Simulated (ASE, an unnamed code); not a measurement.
# 1/2<110> screw dislocation dipole in ZrC (520 atoms): cost and accuracy of settings, part 2 of 2

Aim: see how far forces, energy and pressure of 1/2<110> screw dislocation dipole in ZrC (520 atoms) move when the settings change, and what each change costs. A setting counts as converged where the r.m.s. difference of forces stays under 1 % of the r.m.s. force.

unnamed code; Kohn-Sham DFT, PBE, PAW (set soft_2), plane waves.

The cell: 260 Zr and 260 C. The cell is under 6 Å thick along one periodic direction. The host structure and its lattice constant were typed by rule, without a check against the phase diagram.

So far. Step 4 (Support functions low): Forces differ from the reference by 0.60 meV/Å r.m.s., 0.14 % of their size, well within a tolerance of 1 %; the energy by -1.6 meV/atom. Step 5 (Cutoff 200 eV): Forces differ from the reference by 74 meV/Å r.m.s., 17 % of their size, far over a tolerance of 1 %; the energy by +1336 meV/atom and the pressure by -5.7 GPa. The setting is coarser than the default on purpose.

## (6) All settings compared

Differences are against the plane-wave reference (Kohn-Sham DFT, PBE, PAW (set soft_2), plane waves), whose r.m.s. force component is 0.430 eV/Å. Energies are set beside the reference only for runs with its functional, potentials and electron count. The program adds a Pulay correction for the finite basis to its stress, so pressure follows the cutoff otherwise than in a code without one. Times are for 1 × NVIDIA GB200 with 32 threads of Arm Neoverse V2, shared host. The reference's time includes the DOS and grids, which some other runs skip.

```
                  run  Δ force, r.m.s. (meV/Å)  share of r.m.s. force (%)  Δ energy (meV/atom)  Δ pressure (GPa)  cycles  time  host memory (GiB)
            reference                        -                          -                    -                 -      14  64 s                 18
        Γ point alone                      386                       89.8                  604              4.72      10  11 s                5.4
support functions low                    0.603                      0.140                -1.63            0.0048      11  40 s                2.9
        cutoff 200 eV                     74.2                       17.3                 1336             -5.71      14  23 s                 11
```

## (7) What the reference run shows

The comparisons rest on this run, so its electronic structure is set out here.

Neighbours are counted within 3.08 Å (C-Zr), cutoffs set anew for this text.

Length of the force by element and coordination:

```
element  coordination  atoms  mean length of the force (eV/Å)  spread   least  most
      C           all    260                            0.479   0.372  0.0735  4.86
      C             6    258                            0.475   0.369  0.0735  4.86
      C             7      2                            0.942   0.486   0.456  1.43
     Zr           all    260                            0.641   0.575  0.0447  4.76
     Zr             6    258                            0.622   0.527  0.0446  4.76
     Zr             7      2                             3.12   0.963    2.16  4.08
```

Intrinsic-atomic-orbital charges by element and coordination:

```
element  coordination  atoms  mean charge (e)  spread   least    most
      C           all    260           -0.751  0.0103  -0.761  -0.655
      C             6    258           -0.752       -  -0.761  -0.681
      C             7      2           -0.669  0.0141  -0.683  -0.655
     Zr           all    260            0.751  0.0106   0.676   0.766
     Zr             6    258            0.752       -   0.689   0.766
     Zr             7      2            0.688  0.0115   0.676   0.699
```

States in the cell by windows of 0.5 eV, zero at the Fermi level; some projections on atomic orbitals stand beside the total:

```
from (eV)  to (eV)  total   Zr d    C p    C s
      -10     -9.5  159.3   42.4    1.4   91.0
     -9.5       -9  179.8   42.8    1.5  114.6
       -9     -8.5   86.7   13.9    0.6   63.7
     -8.5       -8    7.9    0.5    0.1    6.7
       -8     -5.5    0.0    0.0    0.0    0.0
     -5.5       -5   10.7    4.2    4.7    0.2
       -5     -4.5   50.8   19.5   23.3    1.2
     -4.5       -4   98.7   36.2   47.9    2.1
       -4     -3.5  138.9   47.0   72.5    2.9
     -3.5       -3  115.7   38.9   63.5    1.7
       -3     -2.5  314.8  128.7  169.6    4.0
     -2.5       -2  411.0  170.2  220.2    4.4
       -2     -1.5  204.2   95.7  101.2    1.7
     -1.5       -1  103.1   42.2   57.3    0.8
       -1     -0.5   65.0   23.9   38.8    0.4
     -0.5        0   50.5   15.1   33.4    0.2
        0      0.5   48.8   20.3   26.3    0.4
      0.5        1   55.8   32.5   20.7    0.8
        1      1.5   73.0   48.6   20.8    1.2
      1.5        2   90.7   65.4   21.2    1.3
        2      2.5  105.6   77.4   22.6    1.7
      2.5        3  112.6   84.5   21.8    2.0
```

The curve was stored every 0.10 eV, coarse against its broadening of 0.08 eV, so these counts are rough.

Between -26 and -10 eV lie 474 more states.

The stored curve holds about 2471 of the 4160 electrons; the rest, give or take the few that broadening carries across the Fermi level, lie in deeper levels below its range.

Not all projections were asked for or kept, so they needn't add up to the total.

The levels nearest the highest filled one (over half full), pooled over k-points and spins:

```
level less the highest filled one (eV)  occupation
                                -0.032        1.62
                               -0.0262        1.54
                               -0.0188        1.43
                               -0.0068        1.21
                               -0.0031        1.14
                                     0        1.08
                                0.0115       0.849
                                0.0191       0.705
                                0.0234       0.629
                                0.0287       0.541
                                0.0341       0.461
                                0.0451       0.323
```

Mean intrinsic-atomic-orbital charges: C -0.75, Zr +0.75 e. Within 0.4 eV of the Fermi level the largest share is C p (62 % of the projected weight).

## (8) Distances and neighbours

These statistics describe the geometry on which the runs were made.

Density 6.61 g/cm³, 12.96 Å³ an atom.

g(r), total and by pair (bins of 0.1 Å):

```
r (Å)  total    C-C   C-Zr  Zr-Zr
 1.85   0.00   0.00   0.00   0.00
 1.95   0.03   0.00   0.06   0.00
 2.05   0.05   0.00   0.09   0.00
 2.15   0.07   0.00   0.14   0.00
 2.25   2.05   0.00   4.10   0.00
 2.35   7.08   0.00  14.20   0.00
 2.45   1.81   0.00   3.62   0.00
 2.55   0.08   0.00   0.16   0.00
 2.65   0.01   0.00   0.02   0.00
 2.75   0.04   0.00   0.07   0.00
 2.85   0.03   0.08   0.02   0.02
 2.95   0.02   0.00   0.01   0.06
 3.05   0.03   0.08   0.00   0.05
 3.15   0.22   0.36   0.00   0.51
 3.25   2.90   5.93   0.00   5.66
 3.35   7.22  14.40   0.00  14.50
 3.45   0.69   1.40   0.00   1.36
 3.55   0.08   0.09   0.03   0.16
 3.65   0.03   0.07   0.00   0.05
 3.75   0.01   0.00   0.02   0.00
 3.85   0.05   0.00   0.10   0.00
 3.95   0.24   0.03   0.45   0.03
 4.05   3.59   0.03   7.14   0.03
 4.15   0.99   0.00   1.98   0.01
 4.25   0.09   0.03   0.15   0.02
 4.35   0.05   0.03   0.06   0.04
 4.45   0.05   0.09   0.01   0.09
 4.55   0.47   0.87   0.01   0.98
 4.65   0.90   1.85   0.03   1.70
 4.75   0.91   1.76   0.04   1.80
 4.85   0.43   0.82   0.04   0.83
 4.95   0.13   0.10   0.15   0.11
 5.05   0.36   0.04   0.69   0.02
 5.15   2.24   0.01   4.47   0.02
 5.25   3.53   0.05   7.02   0.03
 5.35   2.24   0.05   4.43   0.05
 5.45   0.42   0.06   0.76   0.09
 5.55   0.28   0.38   0.16   0.42
 5.65   1.59   3.15   0.05   3.10
 5.75   3.54   7.05   0.05   7.03
 5.85   1.75   3.47   0.03   3.49
 5.95   0.24   0.48   0.02   0.46
 6.05   0.07   0.11   0.00   0.15
 6.15   0.05   0.08   0.01   0.07
```

Bonds by pair of elements; cutoffs follow the first minimum of g(r), held within bounds set by covalent radii, and pairs that aren't listed don't count as bonded (cutoffs were set anew for this text, so counts can differ from the run's own analysis):

```
pair A-B  cutoff (Å)  bonds  mean length (Å)  spread (Å)  shortest (Å)  B about A  A about B
    C-Zr        3.08   1562             2.35       0.073          1.91       6.01       6.01
```

How many atoms have how many bonded neighbours:

```
element  mean    6  7
      C  6.01  258  2
     Zr  6.01  258  2
```

Bond angles (no mean is given where the spread exceeds 20°):

```
  angle  count  mean (°)  spread (°)
Zr-C-Zr   3912         -           -
 C-Zr-C   3912         -           -
```

Bond length by coordination (bonds to H left out):

```
element  coordination  atoms  mean bond length (Å)
      C             6    258                  2.35
      C             7      2                  2.51
     Zr             6    258                  2.35
     Zr             7      2                  2.51
```

Counting bonds as in the table, 99 % of C atoms have 6 and 99 % of Zr atoms have 6 bonded neighbours.

Local excerpt of 10 atoms (numbers count through the whole input) about C132, which has 7 bonded neighbours where the commonest count for C is 6; x, y, z are measured from there.

```
 atom      x      y      z  distance (Å)  bonds  intrinsic-atomic-orbital charge (e)     Fx     Fy  Fz (eV/Å)
 C132   0.00   0.00   0.00          0.00      7                                -0.68   0.20   1.08      -0.91
Zr131  -0.04  -1.61   1.18          1.99      6                                 0.69  -1.46  -3.93       1.08
Zr133  -0.05   1.70  -1.22          2.10      6                                 0.71  -0.81   2.22      -0.06
Zr153  -2.38   0.03  -0.03          2.38      6                                 0.73  -0.82   0.10       0.08
Zr131  -0.04  -1.61  -2.14          2.68      6                                 0.69  -1.46  -3.93       1.08
Zr133  -0.05   1.70   2.10          2.70      6                                 0.71  -0.81   2.22      -0.06
Zr113   2.30  -0.02   1.59          2.80      7                                 0.68   2.41   2.98       1.41
Zr113   2.30  -0.02  -1.73          2.88      7                                 0.68   2.41   2.98       1.41
 C112   2.34  -1.61   0.54          2.89      6                                -0.68   0.36  -4.17      -2.47
 C114   2.30   1.67  -0.56          2.90      6                                -0.71   0.51   1.69       1.16
```

The column of bonds counts only the pairs C-Zr within 3.08 Å; other neighbours, such as metal atoms beside each other in a compound, aren't counted, and periodic images can show an atom twice.

## (9) Outcome

| Item | Value |
| --- | --- |
| free energy per atom | -2218.1888 eV/atom |
| density | 6.613 g/cm³ |
| pressure | 3.169 GPa |
| r.m.s. force component | 0.43 eV/Å |
| wall time of the 4 DFT runs | 2.3 min |

No finished run tests a higher cutoff or a denser k-mesh on its own, so convergence there is open, and in a cell without a clear gap sampling can be the largest error. Of the numerical variants, support functions low (0.14 %) stays within 1 % of the reference; cutoff 200 eV (17 %) and Γ point alone (90 %) lie over 1 %. Differences between support functions and plane waves include what basis error the plane-wave run still has.

28 levels are partly filled, by over 2 % (on the run's k-points): no clear gap opens at this level. Levels of broken or missing bonds inside a gap of the host would look the same. Counting bonds as in the table, 99 % of C atoms have 6 and 99 % of Zr atoms have 6 bonded neighbours.

What to keep in mind: The geometry was built by rule, was displaced at random and isn't relaxed at this level: its force components are 0.43 eV/Å r.m.s. The pressure of 3.2 GPa belongs to a cell and atoms that aren't relaxed at this level.

[Logs are printed without paths, hosts, clocks, repeated set-up lines and the standing remarks that a program may print on its own settings, such as how far it seeks lower states.]

[Hosts, paths, dates, database ids (printed as entryN), source tags and the programs' standing remarks are cut or masked in the printed files.]
